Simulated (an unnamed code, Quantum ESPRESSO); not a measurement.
**LaSb (invented, zincblende type): band edges in two programs**

How far can the band-edge numbers of LaSb (invented, zincblende type) be trusted? Compute them twice, with different programs.

Method: DFT PBE, scalar-relativistic, plane waves, GBRV ultrasoft pseudopotentials, in the first sound run; inputs show where later runs differ, in Quantum ESPRESSO 7.5 and the unnamed code.

## (1) The structure

Symmetry: F-43m, No. 216, cubic system. The conventional cell has a = 7.279 Å, b = 7.279 Å, c = 7.279 Å, α = 90.00°, β = 90.00°, γ = 90.00°. Nearest to La lie 4 Sb at 3.15 Å. Nearest to Sb lie 4 La at 3.15 Å. Farther neighbours are not listed.

## (2) Ground state, Quantum ESPRESSO

The self-consistent density of the unstrained cell, on which its band runs build.

Input file scf.in:

```
 &control
    calculation='scf',
    prefix='x',
    outdir='./tmp',
    pseudo_dir='./pseudo',
    tprnfor=.true.,
    tstress=.true.,
 /
 &system
    ibrav=0,
    nat=2,
    ntyp=2,
    ecutwfc=40.0,
    ecutrho=240.0,
    occupations='fixed',
    nbnd=15,
 /
 &electrons
    conv_thr=1.0d-12,
    mixing_beta=0.7,
    electron_maxstep=100,
 /
ATOMIC_SPECIES
 La    138.9055  La.upf
 Sb    121.7600  Sb.upf
CELL_PARAMETERS angstrom
     0.000000000    3.639674833    3.639674833
     3.639674833    0.000000000    3.639674833
     3.639674833    3.639674833    0.000000000
ATOMIC_POSITIONS crystal
 La     0.000000000   0.000000000   0.000000000
 Sb     0.250000000   0.250000000   0.250000000
K_POINTS automatic
 6 6 6 0 0 0
```

Command:

```bash
$ OMP_NUM_THREADS=1 mpirun -n 4 pw.x -nk 4 -in scf.in > scf.out
```

The log of the run:

```text
Program PWSCF v.7.5

     This program is part of the open-source Quantum ESPRESSO suite
     for quantum simulation of materials; please cite
         "P. Giannozzi et al., J. Phys.:Condens. Matter 21 395502 (2009);
         "P. Giannozzi et al., J. Phys.:Condens. Matter 29 465901 (2017);
         "P. Giannozzi et al., J. Chem. Phys. 152 154105 (2020);
     in publications or presentations arising from this work. More details at

     Message from routine setup:
     using ibrav=0 with symmetry is DISCOURAGED, use correct ibrav instead

     G-vector sticks info
     --------------------
     sticks:   dense  smooth     PW     G-vecs:    dense   smooth      PW
     Sum        1555    1039    313                40821    22219    3647

     Using Slab Decomposition

     bravais-lattice index     =            0
     lattice parameter (alat)  =       9.7269  a.u.
     unit-cell volume          =     650.7503 (a.u.)^3
     number of atoms/cell      =            2
     number of atomic types    =            2
     number of electrons       =        26.00
     number of Kohn-Sham states=           15
     kinetic-energy cutoff     =      40.0000  Ry
     charge density cutoff     =     240.0000  Ry
     scf convergence threshold =      1.0E-12
     mixing beta               =       0.7000
     number of iterations used =            8  plain     mixing
     Exchange-correlation=  SLA  PW   PBX  PBC
                           (   1   4   3   4   0   0   0)

     celldm(1)=   9.726945  celldm(2)=   0.000000  celldm(3)=   0.000000
     celldm(4)=   0.000000  celldm(5)=   0.000000  celldm(6)=   0.000000

     crystal axes: (cart. coord. in units of alat)
               a(1) = (   0.000000   0.707107   0.707107 )
               a(2) = (   0.707107   0.000000   0.707107 )
               a(3) = (   0.707107   0.707107   0.000000 )

     reciprocal axes: (cart. coord. in units 2 pi/alat)
               b(1) = ( -0.707107  0.707107  0.707107 )
               b(2) = (  0.707107 -0.707107  0.707107 )
               b(3) = (  0.707107  0.707107 -0.707107 )

     PseudoPot. # 1 for La read from file:
     ./pseudo/La.upf
     Pseudo is Ultrasoft + core correction, Zval = 11.0
     Using radial grid of  995 points,  8 beta functions with:
                l(1) =   0
                l(2) =   0
                l(3) =   1
                l(4) =   1
                l(5) =   2
                l(6) =   2
                l(7) =   3
                l(8) =   3
     Q(r) pseudized with  8 coefficients,  rinner =    1.700   1.700   1.700
                                                       1.700   1.700   1.700
                                                       1.700

     PseudoPot. # 2 for Sb read from file:
     ./pseudo/Sb.upf
     Pseudo is Ultrasoft + core correction, Zval = 15.0
     Using radial grid of  891 points,  6 beta functions with:
                l(1) =   0
                l(2) =   0
                l(3) =   1
                l(4) =   1
                l(5) =   2
                l(6) =   2
     Q(r) pseudized with  8 coefficients,  rinner =    1.350   1.350   1.350
                                                       1.350   1.350

     atomic species   valence    mass     pseudopotential
     La               11.00   138.90550     La( 1.00)
     Sb               15.00   121.76000     Sb( 1.00)

     24 Sym. Ops. (no inversion) found

   Cartesian axes

     site n.     atom                  positions (alat units)
         1        La     tau(   1) = (   0.0000000   0.0000000   0.0000000  )
         2        Sb     tau(   2) = (   0.3535534   0.3535534   0.3535534  )

     number of k points=    16
                       cart. coord. in units 2pi/alat
        k(    1) = (   0.0000000   0.0000000   0.0000000), wk =   0.0092593
        k(    2) = (   0.1178511   0.1178511  -0.1178511), wk =   0.0740741
        k(    3) = (   0.2357023   0.2357023  -0.2357023), wk =   0.0740741
        k(    4) = (  -0.3535534  -0.3535534   0.3535534), wk =   0.0370370
        k(    5) = (   0.2357023   0.0000000  -0.0000000), wk =   0.0555556
        k(    6) = (   0.3535534   0.1178511  -0.1178511), wk =   0.2222222
        k(    7) = (  -0.2357023  -0.4714045   0.4714045), wk =   0.2222222
        k(    8) = (  -0.1178511  -0.3535534   0.3535534), wk =   0.2222222
        k(    9) = (   0.0000000  -0.2357023   0.2357023), wk =   0.1111111
        k(   10) = (   0.4714045   0.0000000  -0.0000000), wk =   0.0555556
        k(   11) = (  -0.1178511  -0.5892557   0.5892557), wk =   0.2222222
        k(   12) = (  -0.0000000  -0.4714045   0.4714045), wk =   0.1111111
        k(   13) = (  -0.7071068   0.0000000   0.0000000), wk =   0.0277778
        k(   14) = (  -0.2357023  -0.4714045   0.7071068), wk =   0.2222222
        k(   15) = (  -0.1178511  -0.3535534   0.5892557), wk =   0.2222222
        k(   16) = (  -0.7071068   0.2357023   0.0000000), wk =   0.1111111

     Dense  grid:    40821 G-vectors     FFT dimensions: (  48,  48,  48)

     Smooth grid:    22219 G-vectors     FFT dimensions: (  40,  40,  40)

     Check: negative core charge=   -0.000004

     Initial potential from superposition of free atoms

     starting charge      24.9679, renormalised to      26.0000

     negative rho (up, down):  7.470E-02 0.000E+00
     Starting wfcs are   29 randomized atomic wfcs

     per-process dynamical memory:    39.3 Mb

     Self-consistent Calculation

     iteration #  1     ecut=    40.00 Ry     beta= 0.70
     Davidson diagonalization with overlap
     ethr =  1.00E-02,  avg # of iterations =  2.0

     negative rho (up, down):  6.265E-02 0.000E+00

     total energy              =    -287.51685415 Ry
     estimated scf accuracy    <       0.36643021 Ry

     iteration #  2     ecut=    40.00 Ry     beta= 0.70
     Davidson diagonalization with overlap
     ethr =  1.41E-03,  avg # of iterations =  2.0

     negative rho (up, down):  5.837E-02 0.000E+00

     total energy              =    -287.61656337 Ry
     estimated scf accuracy    <       0.04272982 Ry

     iteration #  3     ecut=    40.00 Ry     beta= 0.70
     Davidson diagonalization with overlap
     ethr =  1.64E-04,  avg # of iterations =  7.8

     negative rho (up, down):  5.212E-02 0.000E+00

     total energy              =    -287.62644625 Ry
     estimated scf accuracy    <       0.00586976 Ry

     iteration #  4     ecut=    40.00 Ry     beta= 0.70
     Davidson diagonalization with overlap
     c_bands:  1 eigenvalues not converged
     ethr =  2.26E-05,  avg # of iterations =  9.5

     negative rho (up, down):  5.047E-02 0.000E+00

     total energy              =    -287.62826360 Ry
     estimated scf accuracy    <       0.00077358 Ry

     iteration #  5     ecut=    40.00 Ry     beta= 0.70
     Davidson diagonalization with overlap
     ethr =  2.98E-06,  avg # of iterations =  6.2

     negative rho (up, down):  5.112E-02 0.000E+00

     total energy              =    -287.62836126 Ry
     estimated scf accuracy    <       0.00004622 Ry

     iteration #  6     ecut=    40.00 Ry     beta= 0.70
     Davidson diagonalization with overlap
     ethr =  1.78E-07,  avg # of iterations =  6.8

     negative rho (up, down):  5.109E-02 0.000E+00

     total energy              =    -287.62838840 Ry
     estimated scf accuracy    <       0.00001075 Ry

     iteration #  7     ecut=    40.00 Ry     beta= 0.70
     Davidson diagonalization with overlap
     ethr =  4.14E-08,  avg # of iterations =  4.1

     negative rho (up, down):  5.118E-02 0.000E+00

     total energy              =    -287.62839200 Ry
     estimated scf accuracy    <       0.00000063 Ry

     iteration #  8     ecut=    40.00 Ry     beta= 0.70
     Davidson diagonalization with overlap
     ethr =  2.41E-09,  avg # of iterations =  4.0

     negative rho (up, down):  5.119E-02 0.000E+00

     total energy              =    -287.62839226 Ry
     estimated scf accuracy    <       0.00000002 Ry

     iteration #  9     ecut=    40.00 Ry     beta= 0.70
     Davidson diagonalization with overlap
     ethr =  7.36E-11,  avg # of iterations =  5.6

     negative rho (up, down):  5.119E-02 0.000E+00

     total energy              =    -287.62839228 Ry
     estimated scf accuracy    <          6.6E-09 Ry

     iteration # 10     ecut=    40.00 Ry     beta= 0.70
     Davidson diagonalization with overlap
     ethr =  2.56E-11,  avg # of iterations =  3.9

     negative rho (up, down):  5.119E-02 0.000E+00

     total energy              =    -287.62839228 Ry
     estimated scf accuracy    <          3.5E-11 Ry

     iteration # 11     ecut=    40.00 Ry     beta= 0.70
     Davidson diagonalization with overlap
     ethr =  1.34E-13,  avg # of iterations =  7.4

     negative rho (up, down):  5.119E-02 0.000E+00

     total energy              =    -287.62839228 Ry
     estimated scf accuracy    <          1.5E-11 Ry

     iteration # 12     ecut=    40.00 Ry     beta= 0.70
     Davidson diagonalization with overlap
     ethr =  1.00E-13,  avg # of iterations =  3.1

     negative rho (up, down):  5.119E-02 0.000E+00

     End of self-consistent calculation

          k = 0.0000 0.0000 0.0000 (  2733 PWs)   bands (ev):

   -27.0886 -21.4201 -21.4201 -21.4201 -21.4035 -21.4035 -10.6953 -10.6953
   -10.6953  -2.2620   4.6223   4.6223   4.6223   7.2166   8.0128

          k = 0.1179 0.1179-0.1179 (  2770 PWs)   bands (ev):

   -27.0880 -21.4199 -21.4199 -21.4187 -21.4035 -21.4035 -10.7270 -10.6995
   -10.6995  -2.1525   4.4191   4.7092   4.7092   7.4917   7.7676

          k = 0.2357 0.2357-0.2357 (  2785 PWs)   bands (ev):

   -27.0867 -21.4196 -21.4196 -21.4159 -21.4035 -21.4035 -10.7892 -10.7079
   -10.7079  -1.9368   4.2817   4.8649   4.8649   7.7239   7.7247

          k =-0.3536-0.3536 0.3536 (  2788 PWs)   bands (ev):

   -27.0861 -21.4194 -21.4194 -21.4145 -21.4035 -21.4035 -10.8197 -10.7120
   -10.7120  -1.8316   4.3329   4.9293   4.9293   7.6604   7.7607

          k = 0.2357 0.0000-0.0000 (  2754 PWs)   bands (ev):

   -27.0878 -21.4198 -21.4198 -21.4185 -21.4036 -21.4034 -10.7287 -10.7053
   -10.7053  -2.1156   4.2882   4.7895   4.7895   7.4526   7.6028

          k = 0.3536 0.1179-0.1179 (  2790 PWs)   bands (ev):

   -27.0867 -21.4195 -21.4194 -21.4162 -21.4036 -21.4034 -10.7754 -10.7152
   -10.7145  -1.9345   4.1626   4.9133   4.9715   7.3299   7.8091

          k =-0.2357-0.4714 0.4714 (  2792 PWs)   bands (ev):

   -27.0859 -21.4192 -21.4192 -21.4143 -21.4036 -21.4034 -10.8121 -10.7271
   -10.7179  -1.7928   4.3403   4.8656   5.0591   7.4255   7.7355

          k =-0.1179-0.3536 0.3536 (  2779 PWs)   bands (ev):

   -27.0861 -21.4194 -21.4192 -21.4147 -21.4035 -21.4035 -10.8025 -10.7296
   -10.7121  -1.8282   4.3837   4.7975   4.9869   7.5667   7.6465

          k = 0.0000-0.2357 0.2357 (  2790 PWs)   bands (ev):

   -27.0871 -21.4197 -21.4195 -21.4170 -21.4035 -21.4034 -10.7598 -10.7163
   -10.7029  -2.0071   4.2911   4.8153   4.8156   7.5874   7.6362

          k = 0.4714 0.0000-0.0000 (  2798 PWs)   bands (ev):

   -27.0861 -21.4190 -21.4190 -21.4152 -21.4037 -21.4032 -10.7934 -10.7253
   -10.7253  -1.8252   3.9405   5.2191   5.2191   6.9571   7.8206

          k =-0.1179-0.5893 0.5893 (  2784 PWs)   bands (ev):

   -27.0855 -21.4189 -21.4189 -21.4138 -21.4037 -21.4032 -10.8136 -10.7398
   -10.7295  -1.7184   4.0343   5.2416   5.3517   6.9799   7.7308

          k =-0.0000-0.4714 0.4714 (  2774 PWs)   bands (ev):

   -27.0855 -21.4190 -21.4190 -21.4135 -21.4036 -21.4034 -10.8084 -10.7518
   -10.7229  -1.7192   4.4007   4.8491   5.2253   7.0409   7.7134

          k =-0.7071 0.0000 0.0000 (  2778 PWs)   bands (ev):

   -27.0853 -21.4187 -21.4187 -21.4135 -21.4038 -21.4032 -10.8248 -10.7352
   -10.7352  -1.6826   3.8621   5.5202   5.5202   6.9192   7.7105

          k =-0.2357-0.4714 0.7071 (  2781 PWs)   bands (ev):

   -27.0859 -21.4192 -21.4190 -21.4145 -21.4036 -21.4033 -10.7995 -10.7371
   -10.7207  -1.7903   4.2157   4.8947   5.2024   7.2408   7.6879

          k =-0.1179-0.3536 0.5893 (  2778 PWs)   bands (ev):

   -27.0855 -21.4191 -21.4189 -21.4136 -21.4036 -21.4034 -10.8099 -10.7468
   -10.7265  -1.7191   4.5184   4.6307   5.3373   7.0552   7.7093

          k =-0.7071 0.2357 0.0000 (  2770 PWs)   bands (ev):

   -27.0853 -21.4189 -21.4187 -21.4133 -21.4037 -21.4033 -10.8148 -10.7455
   -10.7356  -1.6826   4.1907   4.9970   5.5355   6.8658   7.7010

     highest occupied, lowest unoccupied level (ev):     5.5355    6.8658

!    total energy              =    -287.62839228 Ry
     estimated scf accuracy    <          4.6E-13 Ry

     The total energy is the sum of the following terms:
     one-electron contribution =    -138.45084015 Ry
     hartree contribution      =      78.63688710 Ry
     xc contribution           =     -93.25466810 Ry
     ewald contribution        =    -134.55977113 Ry

     convergence has been achieved in  12 iterations

     negative rho (up, down):  5.119E-02 0.000E+00

     Forces acting on atoms (cartesian axes, Ry/au):

     atom    1 type  1   force =     0.00000000    0.00000000    0.00000000
     atom    2 type  2   force =     0.00000000   -0.00000000   -0.00000000

     Total force =     0.000000     Total SCF correction =     0.000000

     Computing stress (Cartesian axis) and pressure

     negative rho (up, down):  5.119E-02 0.000E+00
          total   stress  (Ry/bohr**3)                   (kbar)     P=        0.31
   0.00000211   0.00000000  -0.00000000            0.31        0.00       -0.00
   0.00000000   0.00000211   0.00000000            0.00        0.31        0.00
  -0.00000000   0.00000000   0.00000211           -0.00        0.00        0.31

     Writing all to output data dir ./tmp/x.save/ :
     XML data file, charge density, pseudopotentials, collected wavefunctions

   JOB DONE.
```

It took 12 s on 4 MPI ranks of Arm Neoverse V1, shared host; peak memory 0.19 GiB.

Numbers from this step:

- free energy: -3913.3836 eV
- energy per atom: -1956.6918 eV
- volume per atom: 48.22 Å³
- pressure: 0.031 GPa
- gap on the ground-state mesh: 1.330 eV

At this level the gap is 1.33 eV on the k-mesh of the self-consistent run, which can miss the band edges.

(Part 1 of 4 ends here.)

[Launcher and loader lines and one remark on files are left out of these logs.]

[Logs are printed without paths, hosts, clocks, repeated set-up lines and the standing remarks that a program may print on its own settings, such as how far it seeks lower states.]

[Hosts, paths, dates, database ids (printed as entryN), source tags and the programs' standing remarks are cut or masked in the printed files.]
